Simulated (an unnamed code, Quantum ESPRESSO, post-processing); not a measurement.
# honeycomb PbTe, 1 layer in an electric field, part 2 of 2

Aim: how honeycomb PbTe, 1 layer screens a field along its normal, and what the field does to its bands.

Quantum ESPRESSO 7.5; plane-wave DFT, vdW-DF-cx, GBRV ultrasoft pseudopotentials made under PBE; geometry and cross-check by the unnamed code with PAW datasets.

So far. Step 13 (Band structure: field -0.2 V/Å): Along this path the valence top lies at Γ and the conduction bottom at Γ. Step 14 (Valence density): The density integrates to 20.000 electrons, as the 20 of the input ask.

## 19. Cross-check with the unnamed code: field 0.1 V/Å

As a check, the same structure is run in the unnamed code.

Level of this step: plane-wave DFT, PBE, unnamed-code PAW (unnamed code).

input.yaml

```yaml
crystal:
  lattice:
    - [4.3398585121, 0.0, 0.0]
    - [-2.1699292561, 3.7584277203, 0.0]
    - [0.0, 0.0, 18.7]
  atoms:
    - { symbol: Te, position: [0.6666666667, 0.3333333333, 0.4550196701] }
    - { symbol: Pb, position: [0.3333333333, 0.6666666667, 0.5449803299] }
kpoints:
  mp_grid: { grid: [6, 6, 1] }
hamiltonian:
  xc: pbe
scf:
  occupations: { method: fermi_dirac, width: 0.054 }
  convergence: { dr2_threshold: 1.0e-09 }
efield:
  axis: 3
  dipole_correction: true
  ramp_position: 0.97
  ramp_width: 0.04
  amplitude: 0.1
output:
  write_potential: true
  write_density: true
  volumetric_format: npy
```

Run with:

```
dft run input.yaml --threads 4 --pin off --max-ram 8192MiB --backend cpu --events-out ev --progress --plain --runs-dir out
```

The job ended after 3.1 s (4 threads of Arm Neoverse N1, shared host; peak memory 0.53 GiB).

Read from the output:

| Quantity | Value |
| --- | --- |
| free energy | -18886.7830 eV |
| Fermi energy | -1.235 eV |
| gap by band count | 1.634 eV |
| dipole along the normal | 0.1652 e·Å |

At 0.1 V/Å the unnamed code's dipole is 0.1652 e Å against 0.1645 from pw.x, under another functional.

## 20. The same in the unnamed code: field -0.1 V/Å

input.yaml is the input of step 19 with these lines changed:

```diff
@@ -20,3 +20,3 @@
   ramp_width: 0.04
-  amplitude: 0.1
+  amplitude: -0.1
 output:
```

Wall time 3 s (4 threads); peak memory 0.53 GiB; 11 s of CPU time.

Read from the output:

| Property | Result |
| --- | --- |
| free energy | -18886.7580 eV |
| Fermi energy | -1.306 eV |
| gap by band count | 1.580 eV |
| dipole along the normal | 0.08440 e·Å |

## 21. Dipole against field, the unnamed code

The dipole along the normal, dipole moment by applied field:

```tsv
applied field (V/Å)	dipole along the normal, dipole moment (e·Å)
-0.1000	0.0844
0.0000	0.125
0.1000	0.165
```

## 22. SCF with pw.x, with K_POINTS = [4, 4, 1] and conv_thr = 0.0001

A sensitivity test on the input.

Level of this step: plane-wave DFT, vdW-DF-cx, GBRV ultrasoft pseudopotentials made under PBE (Quantum ESPRESSO 7.5). input_dft overrides the functional of the files.

f1.w0.in

```
&control
  prefix = 'f1.w0'
  outdir = './out'
  pseudo_dir = './pseudo'
  calculation = 'scf'
  tprnfor = .true.
  tefield = .true.
  dipfield = .true.
/
&system
  ibrav = 0
  nat = 2
  ntyp = 2
  ecutwfc = 40
  ecutrho = 200
  input_dft = 'vdw-df-cx'
  occupations = 'smearing'
  smearing = 'fd'
  degauss = 0.004
  edir = 3
  emaxpos = 0.97
  eopreg = 0.04
  eamp = 0.00194469
/
&electrons
  conv_thr = 0.0001
  mixing_beta = 0.4
  electron_maxstep = 120
  mixing_mode = 'plain'
/
ATOMIC_SPECIES
  Te  127.6000  te_pbe_v1.uspp.F.UPF
  Pb  207.2000  pb_pbe_v1.uspp.F.UPF
CELL_PARAMETERS angstrom
  4.33985851211614 0.00000000000000 0.00000000000000
  -2.16992925605807 3.75842772032271 -0.00000000000000
  0.00000000000000 0.00000000000000 18.70000000000000
ATOMIC_POSITIONS crystal
  Te  0.666666666667 0.333333333333 0.455019670102
  Pb  0.333333333333 0.666666666667 0.544980329898
K_POINTS automatic
  4 4 1 0 0 0
```

Run with:

```
OMP_NUM_THREADS=1 mpirun -n 4 pw.x -nk 1 -in f1.w0.in > f1.w0.out
```

The changed values were drawn from a wide range, not chosen for quality; the comparison shows what they did here together.

Beside the run it was changed from:

```tsv
quantity	this run	unchanged run	difference
dipole along the normal (e·Å)	0.1709	0.1645	0.0063
free energy (eV)	-2587.941	-2587.996	0.055
SCF iterations	6	11
```

The free energy moves by +28 meV an atom.

This run starts from superposed atoms, the unchanged one from a saved density, so their iteration counts don't compare.

The physical values in this table move by up to 3.8 %.

## 23. Ground state, with input_dft = pbe96

Another try, with an input changed as a hurried user might.

f1.bad.in

```
&control
  prefix = 'f1.bad'
  outdir = './out'
  pseudo_dir = './pseudo'
  calculation = 'scf'
  tprnfor = .true.
  tefield = .true.
  dipfield = .true.
/
&system
  ibrav = 0
  nat = 2
  ntyp = 2
  ecutwfc = 40
  ecutrho = 200
  input_dft = 'pbe96'
  occupations = 'smearing'
  smearing = 'fd'
  degauss = 0.004
  edir = 3
  emaxpos = 0.97
  eopreg = 0.04
  eamp = 0.00194469
/
&electrons
  conv_thr = 1e-09
  mixing_beta = 0.4
  electron_maxstep = 60
  mixing_mode = 'plain'
/
ATOMIC_SPECIES
  Te  127.6000  te_pbe_v1.uspp.F.UPF
  Pb  207.2000  pb_pbe_v1.uspp.F.UPF
CELL_PARAMETERS angstrom
  4.33985851211614 0.00000000000000 0.00000000000000
  -2.16992925605807 3.75842772032271 -0.00000000000000
  0.00000000000000 0.00000000000000 18.70000000000000
ATOMIC_POSITIONS crystal
  Te  0.666666666667 0.333333333333 0.455019670102
  Pb  0.333333333333 0.666666666667 0.544980329898
K_POINTS automatic
  6 6 1 0 0 0
```

Run with:

```
OMP_NUM_THREADS=1 mpirun -n 4 pw.x -nk 2 -in f1.bad.in > f1.bad.out
```

Residual by cycle:

cycle, log10 residual and a bar from the least value:
```
        1        1.7 ##############################
        4        0.6 ###########################
        8       -0.3 #########################
       11        0.5 ###########################
       14        0.9 ############################
       17        1.6 ##############################
       21       -2.0 ####################
       24       -3.4 ################
       27       -3.1 #################
       30       -4.0 ##############
       34       -8.0 ###
       37       -9.3
```

The cycle converged. A setting was moved off its sound value on purpose, so this run is a test.

The fault put into the input: a functional name that isn't on the program's list (system.input_dft = "pbe96").

Beside the run it was changed from:

```tsv
quantity	this run	unchanged run	difference
dipole along the normal (e·Å)	0.09040	0.1645	-0.074
free energy (eV)	-1563.327	-2587.996	1025
SCF iterations	37	11
```

The free energy moves by +5.1e+05 meV an atom.

This run starts from superposed atoms, the unchanged one from a saved density, so their iteration counts don't compare.

The physical values in this table move by up to 45 %.

## 24. A check by hand

α = Δp/E = (0.16454 − (0.12406)) e Å / 0.1 V/Å = 0.4047 e Å²/V; times e/(4πε₀) = 14.40 V Å this is 5.828 Å³. With A = 16.311 Å², 4πα/A = 4.490 Å.

## 25. Summary of results

```json
{
  "polarisability along the normal, a cell": "5.83 Å³",
  "sheet polarisability 4πα/A": "4.49 Å",
  "dipole without a field": "0.124 e·Å",
  "Kohn-Sham ionisation potential, upper face": "4.43 eV",
  "gap along the path at 0 V/Å": "1.57 eV",
  "gap along the path at 0.2 V/Å": "1.63 eV",
  "gap along the path at -0.2 V/Å": "1.51 eV"
}
```

What this shows: The sheet answers a field with a polarisability of 5.83 Å³ a cell, or 4πα/A = 4.49 Å (vdW-DF-cx, GBRV ultrasoft (made under PBE)). In pw.x the dipole follows the field linearly over the range tried. A perfect conductor 4.49 Å thick would screen alike; the outer atoms lie 1.68 Å apart. At 0.1 V/Å the sheet takes 0.449 eV off the potential drop. At 0.2 V/Å the gap along the path goes from 1.57 to 1.63 eV. Quantum ESPRESSO and the unnamed code give 5.833 and 5.820 Å³ for the polarisability (pw.x from 0 and 0.1 V/Å, the unnamed code from ±0.1 V/Å, under PBE), which agree. The ions stay at their zero-field places, so this is the electrons' response alone. Semilocal gaps are too small, and in strong fields empty levels can belong to the vacuum. Spin-orbit coupling is left out; depending on the atoms that carry the levels of interest, it can split and shift them by tenths of an eV to an eV or more.

[Logs are printed without paths, hosts, clocks, repeated set-up lines and the standing remarks that a program may print on its own settings, such as how far it seeks lower states.]

[Hosts, paths, dates, database ids (printed as entryN), source tags and the programs' standing remarks are cut or masked in the printed files.]

[Maps of the electrostatic potential energy from the unnamed code leave out the sawtooth potential of an applied field or a dipole correction, so their vacuum need not be flat; planar profiles and work functions include it.]
